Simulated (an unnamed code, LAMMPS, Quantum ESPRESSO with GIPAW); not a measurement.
# Melt-quench, DFT and GIPAW on a model aluminoborate glass

Wanted: shifts and quadrupolar couplings for each kind of site, and the spectra that follow. The system is an aluminoborate glass of 35 atoms, Al2B8Ca2Li4O19. Measured values for like units in real glasses exist for 11B in B[4]; they stand at the end.

This is a report of a sequence of runs, with most program output left out.

### 1. Making the glass

A glass has no crystal structure to start from, so one is made by melting and cooling. A pair potential does this in seconds, where DFT would need days.

4 B2O3, 1 Al2O3, 2 CaO and 2 Li2O are placed at random in a cube, melted at 2600 K and cooled at 20 K/ps under a pair potential with partial charges, then annealed from 600 K and put through a short minimisation. The parameters are a working set for making starting structures, not a validated force field for this composition.

glass.data

```
glass

35 atoms
5 atom types

0 7.2558 xlo xhi
0 7.2558 ylo yhi
0 7.2558 zlo zhi

Masses

1 10.810 # B
2 26.982 # Al
3 40.078 # Ca
4 6.940 # Li
5 15.999 # O

Atoms # charge

1 1 1.4175 0.4179 6.9503 4.1020
2 1 1.4175 1.4760 3.3310 4.0895
3 1 1.4175 1.3390 0.9811 2.9530
4 1 1.4175 3.1428 2.7942 6.9025
5 1 1.4175 7.2395 1.9438 5.0331
6 1 1.4175 4.4011 1.2009 2.2635
7 1 1.4175 2.4323 6.7393 4.2120
8 1 1.4175 1.6437 5.0476 6.9400
9 2 1.4175 3.4366 1.0148 0.2587
10 2 1.4175 3.7386 4.9527 5.9267
11 3 0.9450 4.4991 4.3798 3.3386
12 3 0.9450 6.7684 3.3080 0.6171
13 4 0.4725 5.5736 5.6955 4.3250
14 4 0.4725 7.1135 5.6086 6.8456
15 4 0.4725 7.0876 4.7597 2.9272
16 4 0.4725 3.7870 7.0380 5.4732
17 5 -0.9450 6.1120 5.8468 1.0950
18 5 -0.9450 5.3214 2.6486 6.9024
19 5 -0.9450 2.1973 3.0699 1.1616
20 5 -0.9450 5.2396 4.4026 0.5166
21 5 -0.9450 0.1886 0.5596 1.6598
22 5 -0.9450 4.0748 7.0975 3.5681
23 5 -0.9450 3.5558 2.2195 4.4530
24 5 -0.9450 5.8286 3.1295 4.5011
[... 8 lines left out ...]
33 5 -0.9450 0.3788 1.3962 6.8587
34 5 -0.9450 5.4271 1.2910 3.8169
35 5 -0.9450 3.0164 6.6360 7.0096
```

in.glass

```
units metal
atom_style charge
boundary p p p
read_data glass.data
pair_style hybrid/overlay coul/dsf 0.25 8.0 buck 7.0 pedone 4.0
pair_coeff * * coul/dsf
pair_coeff 1 1 buck 484.4 0.35 0.0 # B-B
pair_coeff 1 1 pedone 0.0 1.0 1.0 20.0 # short-range wall
pair_coeff 1 2 pedone 0.0 1.0 1.0 20.0 # short-range wall
pair_coeff 1 3 pedone 0.0 1.0 1.0 20.0 # short-range wall
pair_coeff 1 4 pedone 0.0 1.0 1.0 20.0 # short-range wall
pair_coeff 1 5 buck 206941.81 0.124 35.0018 # B-O
pair_coeff 1 5 pedone 0.0 1.0 1.0 0.3 # short-range wall
pair_coeff 2 2 pedone 0.0 1.0 1.0 20.0 # short-range wall
pair_coeff 2 3 pedone 0.0 1.0 1.0 20.0 # short-range wall
pair_coeff 2 4 pedone 0.0 1.0 1.0 20.0 # short-range wall
pair_coeff 2 5 buck 28538.42 0.172 34.5778 # Al-O
pair_coeff 2 5 pedone 0.0 1.0 1.0 0.3 # short-range wall
pair_coeff 3 3 pedone 0.0 1.0 1.0 20.0 # short-range wall
pair_coeff 3 4 pedone 0.0 1.0 1.0 20.0 # short-range wall
pair_coeff 3 5 buck 155667.7 0.178 42.2597 # Ca-O
pair_coeff 3 5 pedone 0.0 1.0 1.0 0.3 # short-range wall
pair_coeff 4 4 pedone 0.0 1.0 1.0 20.0 # short-range wall
pair_coeff 4 5 buck 41051.94 0.151 0.0 # Li-O
pair_coeff 4 5 pedone 0.0 1.0 1.0 0.3 # short-range wall
pair_coeff 5 5 buck 9022.79 0.265 85.0921 # O-O
pair_coeff 5 5 pedone 0.0 1.0 1.0 30.0 # short-range wall
neigh_modify every 1 delay 0 check yes one 4000
minimize 1e-6 1e-6 300 3000
reset_timestep 0
timestep 0.001
velocity all create 2600 135 mom yes rot yes
thermo_style custom step temp pe press vol density
thermo 5000
fix 1 all nvt temp 2600 2600 0.1
run 20000
unfix 1
timestep 0.002
thermo 4791
dump 1 all custom 11500 quench.dump id type xs ys zs
dump_modify 1 sort id
fix 2 all nvt temp 2600 300 0.1
run 57500
unfix 2
undump 1
thermo 2500
fix 3 all nvt temp 600 300 0.1
run 15000
unfix 3

minimize 1e-10 1e-8 2000 20000
write_dump all custom final.dump id type xs ys zs modify sort id
```

Launch:

```sh
$ lmp -in in.glass -log none -nocite
```

### 2. Relaxation by DFT

Shieldings move by ppm for hundredths of an ångström, so the atoms must first be relaxed by DFT. The cell keeps its cubic shape and may change its volume.

This step: DFT, PBE, plane-wave PAW, default files, scalar-relativistic, relaxation (unnamed code).

input.yaml

```yaml
crystal:
  lattice:
    - [7.2558, 0.0, 0.0]
    - [0.0, 7.2558, 0.0]
    - [0.0, 0.0, 7.2558]
  atoms:
    - { symbol: Al, position: [0.92387, 0.428746, 0.42825] }
    - { symbol: Al, position: [0.696234, 0.959345, 0.905951] }
    - { symbol: B, position: [0.385735, 0.704803, 0.785789] }
    - { symbol: B, position: [0.049946, 0.754316, 0.953773] }
    - { symbol: B, position: [0.014952, 0.811416, 0.336416] }
    - { symbol: B, position: [0.597351, 0.923098, 0.299774] }
    - { symbol: B, position: [0.303163, 0.405821, 0.547937] }
    - { symbol: B, position: [0.467655, 0.566233, 0.245295] }
[... 23 atom lines left out ...]
    - { symbol: O, position: [0.05969, 0.804111, 0.149963] }
    - { symbol: O, position: [0.555987, 0.786731, 0.815083] }
    - { symbol: O, position: [0.229077, 0.782991, 0.863831] }
    - { symbol: O, position: [0.91238, 0.865603, 0.8599] }
  symmetry: { detect: false }
kpoints:
  mp_grid: { grid: [1, 1, 1] }
scf:
  occupations: { method: fermi_dirac, width: 0.05 }
hamiltonian:
  xc: pbe
output:
  forces: true
  stress: true
relax:
  f_tol: 0.04
  max_steps: 100
  escape_saddle: false
  cell: { stress_tol: 0.6, fix: [shape] }
```

Launch:

```sh
$ dft run input.yaml --threads 4 --pin off --max-ram 8192MiB --backend cpu --events-out ev --progress --plain --runs-dir out
```

Run time: 29 s. Hardware: 4 threads of Arm Neoverse V1, shared host; peak memory 0.5 GiB; 99 s of CPU time.

Step by step:

```
step  energy less that of the first step (eV)  largest force component (eV/Å)  pressure (GPa)  volume (Å³)
   1                                   0.0000                          1.8189           -2.33       381.99
   2                                  -1.0008                          1.0696           -0.27       375.36
   3                                  -1.3409                          0.6350            0.65       372.47
   4                                  -1.5183                          0.5731            0.14       373.53
   5                                  -1.5948                          0.4958           -0.51       374.65
   6                                  -1.5590                          1.2857            0.46       373.34
   7                                  -1.6861                          0.1502           -0.22       374.84
   8                                  -1.7149                          0.1867           -0.05       373.82
   9                                  -1.7238                          0.1243            0.06       373.68
  10                                  -1.7305                          0.1005            0.11       373.66
  11                                  -1.7340                          0.0865           -0.02       373.92
  12                                  -1.7359                          0.0757           -0.08       373.95
  13                                  -1.7378                          0.0782           -0.04       373.93
  14                                  -1.7392                          0.0634           -0.03       373.74
  15                                  -1.7403                          0.0447           -0.01       373.92
  16                                  -1.7409                          0.0316            0.00       373.95
 17*                                  -1.6784                          0.0315           -0.14       373.95
```

Relaxation steps marked * repeat the geometry before them on a plane-wave basis chosen anew for their cell, so energy and pressure can jump there. Relaxation step 6 was tried and not accepted.

```
     cell as run  before  after  change
           a (Å)   7.256  7.204  -0.7 %
           b (Å)   7.256  7.204  -0.7 %
           c (Å)   7.256  7.204  -0.7 %
volume (Å³/atom)   10.91  10.68  -2.1 %
```

The atoms that moved most (Å, as changes of fractional coordinates times the final cell):

```csv
atom,dx,dy,dz,length
Li13,-0.294,0.476,0.216,0.600
Li15,-0.167,-0.348,-0.315,0.498
O34,-0.329,-0.111,-0.331,0.480
O35,-0.327,-0.266,0.018,0.422
O33,-0.355,0.152,-0.051,0.390
O26,0.141,0.081,0.312,0.352
Ca11,0.275,-0.029,-0.212,0.349
O19,0.136,-0.176,0.245,0.331
```

The relaxed structure:

```
Al B Ca Li O
1.0
     7.20448    0.00000    0.00000
     0.00000    7.20448    0.00000
     0.00000    0.00000    7.20448
Al B Ca Li O
2 8 2 4 19
Direct
  0.94626 0.42409 0.42250
  0.66483 0.96493 0.91132
  0.35527 0.69711 0.78096
  0.02945 0.73499 0.95095
  0.03789 0.80343 0.31730
  0.60667 0.93449 0.31583
  0.31874 0.40574 0.54289
  0.48188 0.58565 0.26521
  0.62053 0.19923 0.58284
  0.04299 0.36550 0.04558
  0.18716 0.07480 0.69404
  0.70794 0.52528 0.81261
  0.39427 0.35787 0.95211
  0.67075 0.28134 0.22932
  0.12170 0.08650 0.19749
  0.86418 0.85986 0.57101
  0.94769 0.30855 0.20454
  0.61907 0.02561 0.14647
  0.39211 0.51888 0.71664
  0.34224 0.50243 0.36760
  0.65848 0.17675 0.78749
  0.17005 0.24421 0.97654
  0.08298 0.95126 0.42667
  0.72950 0.35943 0.51665
  0.67075 0.02095 0.47755
  0.53859 0.75874 0.33266
  0.98915 0.53243 0.96345
  0.12513 0.36118 0.57043
  0.93150 0.66448 0.39515
  0.55330 0.49956 0.11111
  0.42223 0.22767 0.55341
  0.08060 0.81925 0.12871
  0.50673 0.80788 0.80801
  0.18343 0.76753 0.81783
  0.86700 0.82872 0.86234
```

### 3. Electric field gradients

Nuclei with spin above ½ feel the field gradient, which sets the width and offset of their lines. It is a ground-state property, so one SCF run gives it.

This step: DFT, PBE, plane waves, default PAW files, scalar-relativistic, field gradients, on the relaxed atoms.

input.yaml

```yaml
crystal:
  lattice:
    - [7.2044801, 0.0, 0.0]
    - [0.0, 7.2044801, 0.0]
    - [0.0, 0.0, 7.2044801]
  atoms:
    - { symbol: Al, position: [0.94626375, 0.42408645, 0.42249734] }
    - { symbol: Al, position: [0.66483283, 0.96493265, 0.91132114] }
[... 27 atom lines left out ...]
    - { symbol: O, position: [0.55329682, 0.49956161, 0.11111238] }
    - { symbol: O, position: [0.42222838, 0.22767288, 0.55340544] }
    - { symbol: O, position: [0.08060379, 0.81924919, 0.12871298] }
    - { symbol: O, position: [0.5067306, 0.80788202, 0.80800538] }
    - { symbol: O, position: [0.18342851, 0.76753228, 0.81782691] }
    - { symbol: O, position: [0.8670018, 0.82871898, 0.86233989] }
  symmetry: { detect: false }
kpoints:
  mp_grid: { grid: [2, 2, 2] }
scf:
  occupations: { method: fixed }
hamiltonian:
  xc: pbe
  pseudopotentials: { kind: paw, frozen_core: stored }
output:
  forces: true
  stress: true
  efg:
    quadrupole_moments_barn: { Al: 0.1466, B: 0.04059, Ca: -0.0408, Li: -0.0401, O: -0.02558 }
```

Launch:

```sh
$ dft run input.yaml --threads 2 --pin off --max-ram 5120MiB --backend cpu --events-out ev --progress --plain --runs-dir out
```

Wall time 13 s (2 threads of Intel Xeon at 2.30GHz, shared host); peak memory 0.96 GiB.

The largest coupling is 7.2 MHz, on O27 (bridging B-O-B).

### 4. Ground state in pw.x

gipaw.x reads the ground state of pw.x, so the SCF is repeated there with files that carry the core reconstruction and a tight threshold. One k-point at (¼, ¼, ¼) stands for the zone, which converges faster than Γ at the same cost.

A patched development version of Quantum ESPRESSO. The PAW files were made with ld1.x from the pslibrary 1.0.0 recipes, with GIPAW reconstruction switched on.

scf.in

```
&control
  calculation = 'scf'
  prefix = 'x'
  outdir = './tmp/'
  pseudo_dir = './'
/
&system
  ibrav = 0
  nat = 35
  ntyp = 5
  ecutwfc = 50
  ecutrho = 330
  nbnd = 88
  nosym = .true.
/
&electrons
  conv_thr = 1.0d-09
  mixing_beta = 0.7
  electron_maxstep = 100
/
ATOMIC_SPECIES
  Al 26.982 Al.pbe-n-kjpaw_psl.1.0.0-gipaw.UPF
  B 10.810 B.pbe-n-kjpaw_psl.1.0.0-gipaw.UPF
  Ca 40.078 Ca.pbe-spn-kjpaw_psl.1.0.0-gipaw.UPF
  Li 6.940 Li.pbe-sl-kjpaw_psl.1.0.0-gipaw.UPF
  O 15.999 O.pbe-n-kjpaw_psl.1.0.0-gipaw.UPF
CELL_PARAMETERS angstrom
  7.20448010 0.00000000 0.00000000
  0.00000000 7.20448010 -0.00000000
  0.00000000 -0.00000000 7.20448010
ATOMIC_POSITIONS crystal
  Al 0.94626375 0.42408645 0.42249734
  Al 0.66483283 0.96493265 0.91132114
  B 0.35526595 0.69710534 0.78095637
  B 0.02945058 0.73499405 0.95095403
  B 0.03789015 0.80342893 0.31730093
  B 0.60667464 0.93448739 0.31582892
  B 0.31874252 0.40574258 0.54289002
  B 0.48187661 0.58564918 0.26520854
[... 23 atom lines left out ...]
  O 0.08060379 0.81924919 0.12871298
  O 0.50673060 0.80788202 0.80800538
  O 0.18342851 0.76753228 0.81782691
  O 0.86700180 0.82871898 0.86233989
K_POINTS crystal
  1
  0.25 0.25 0.25 1
```

Launch:

```sh
$ mpirun -np 4 pw.x -in scf.in > scf.out
```

### 5. Shieldings

A weak, long-wave magnetic field induces currents, and the field that they make at each nucleus is its shielding.

nmr.in

```
&inputgipaw
  job = 'nmr'
  prefix = 'x'
  tmp_dir = './tmp/'
  restart_mode = 'from_scratch'
  verbosity = 'low'
  q_gipaw = 0.01
  spline_ps = .true.
  conv_threshold = 1.0d-12
  use_nmr_macroscopic_shape = .true.
  pawproj(1) = .true.
  pawproj(2) = .true.
  pawproj(3) = .true.
  pawproj(4) = .true.
  pawproj(5) = .true.
/
```

Launch:

```sh
$ mpirun -np 4 gipaw.x -in nmr.in > nmr.out
```

This build of gipaw.x prints that it isn't audited and that its numbers are no references by themselves.

The f-sum rule, a check on cutoff and mesh, is missed by at most 0.023 electrons on its diagonal, or 6.5e-4 an atom. Its off-diagonal terms don't vanish on a single k-point.

### 6. Sites, surroundings and shifts

To read the numbers as a spectroscopist would, each atom is sorted by its first and second neighbours.

Shifts follow from reference lines fitted to measured solids with this functional and these files. 27Al: δ = (560.1 − σ) / 0.902, zero at aqueous Al3+, fitted to 7 measured sites in Al2O3, Al2PO4(OH)3, Al2SiO5, AlOOH, AlPO4 and Na2Al2B2O7, with a scatter of 4.1 ppm (standard error over the points kept); 11B: δ = (94.1 − σ) / 0.982, zero at BF3·OEt2, fitted to 4 measured sites in BN, Ca(BH4)2, CaB2Si2O8 and Na2Al2B2O7, with a scatter of 0.18 ppm (standard error over the points kept); 7Li: δ = (88.01 − σ), zero at aqueous Li+, fitted to 7 measured sites in Li2CO3, Li2O, Li2S, Li2Si2O5, Li3PO4, LiF and SrLi2SiO4, with a scatter of 0.55 ppm (standard error over the points kept). Those crystals were relaxed in atoms and cell by the unnamed code on the PAW set used for this model (soft_2). The σ that goes into the lines is σ_iso plus the shape term of a spherical sample, 7.7 ppm here. No line is used for 43Ca: fewer than four measured compounds were at hand. NaBH4 (an ordered model of a disordered phase, 8 ppm off the line) was left out of the boron fit.

The shape term of the log (7.72 ppm) is taken off the shieldings. Neighbours count within bond cut-offs, each next neighbour once, also across a shared edge; Qn counts bridges to any network cation, and angles are those at anions between two network cations; modifiers count anions within a fixed reach (Li 2.6, Na and Ca 3.0, Sr 3.2, Ba 3.4, K 3.45 Å to O), and bonds to H stay out of an anion's mean; (×n) marks like atoms. Qn is a tetrahedron with n bridging anions; a number in brackets is a coordination number. C_Q is for 27Al, 11B, 7Li, 17O and 43Ca.

```csv
atom,surroundings,further,mean bond (Å),bridge angle (°),σ_iso (ppm),span (ppm),δ_iso (ppm),C_Q (MHz),η_Q
Al1,Al[4],next 4 B,1.755,133,490.8,26.8,68.3,-5.54,0.72
Al2,Al[4],next 4 B,1.777,142,496.2,43.4,62.3,4.67,0.69
B3,B[3],"next 1 Al, 2 B",1.374,144,71.9,4.3,14.7,2.63,0.02
B4,B[4],"next 1 Al, 3 B",1.484,141,87.9,5.9,-1.6,0.43,0.44
B5,B[3],"next 1 Al, 1 B",1.381,138,71.2,23.7,15.5,2.36,0.35
B6,B[3],"next 1 Al, 2 B",1.384,142,73.6,7.3,13.0,2.42,0.10
B7,B[4],"next 1 Al, 3 B",1.492,131,87.5,10.1,-1.1,0.87,0.58
B8,B[3],next 2 B,1.385,147,73.7,35.4,12.9,2.49,0.37
B9,B[4],"next 2 Al, 2 B",1.494,133,85.2,6.0,1.2,0.56,0.54
B10,B[3],"next 1 Al, 1 B",1.384,135,67.6,32.9,19.1,2.65,0.33
Ca11,Ca[5],-,2.313,-,1063,106,-,-5.81,0.26
Ca12,Ca[7],-,2.442,-,1072,76,-,-3.67,0.96
Li13,Li[4],-,2.096,-,80.12,14.5,0.17,0.296,0.87
Li14,Li[5],-,2.148,-,80.83,6.4,-0.53,0.155,0.85
Li15,Li[4],-,1.992,-,80.03,13.6,0.26,-0.276,0.94
Li16,Li[4],-,2.000,-,80.13,6.9,0.17,-0.137,0.79
O17,bridging Al-O-B,near 2 Li,1.587,126,186.0,-,-,4.37,0.87
O18,bridging Al-O-B,near 1 Li,1.584,137,191.2,-,-,-4.73,0.70
O19,bridging B-O-B,"near 1 Ca, 1 Li",1.488,132,149.1,-,-,-5.85,0.93
O20,bridging B-O-B,-,1.418,139,154.4,-,-,-6.93,0.78
O21,bridging Al-O-B,"near 1 Ca, 1 Li",1.638,126,177.3,-,-,-4.37,0.55
O22,non-bridging B-O,"near 1 Ca, 2 Li",1.360,-,131.3,-,-,4.47,0.59
O23,non-bridging B-O,"near 1 Ca, 2 Li",1.364,-,119.9,-,-,-3.26,0.99
O24,bridging Al-O-B,"near 1 Ca, 1 Li",1.620,143,175.8,-,-,-5.03,0.30
O25,bridging B-O-B,near 2 Li,1.467,135,165.3,-,-,-6.91,0.75
O26,bridging B-O-B,-,1.381,154,138.2,-,-,-7.05,0.57
O27,bridging B-O-B,near 1 Ca,1.443,145,144.1,-,-,-7.23,0.86
O28,bridging Al-O-B,near 1 Ca,1.589,125,169.1,-,-,-4.89,0.34
O29,bridging Al-O-B,near 1 Li,1.563,137,185.3,-,-,-4.61,0.77
O30,non-bridging B-O,"near 1 Ca, 2 Li",1.372,-,142.6,-,-,4.40,0.80
O31,bridging B-O-B,near 1 Ca,1.472,128,133.6,-,-,-6.05,0.55
O32,bridging B-O-B,near 1 Li,1.431,140,167.0,-,-,-6.60,0.06
O33,bridging Al-O-B,near 1 Ca,1.568,161,146.6,-,-,-4.63,0.73
O34,bridging B-O-B,near 1 Ca,1.425,138,126.4,-,-,-6.57,0.85
O35,bridging Al-O-B,"near 1 Ca, 1 Li",1.643,143,180.3,-,-,-4.79,0.24
```

(Part 1 of 2 ends here.)

[Logs are printed without paths, hosts, clocks, repeated set-up lines and the standing remarks that a program may print on its own settings, such as how far it seeks lower states.]

[Hosts, paths, dates, database ids (printed as entryN), source tags and the programs' standing remarks are cut or masked in the printed files.]

[Where a shifted k mesh is named, it is that of the shielding runs; field gradients and relaxations by the unnamed code can have run on the unshifted mesh.]

[This study's Quantum ESPRESSO runs used a patched development version (8.0dev).]
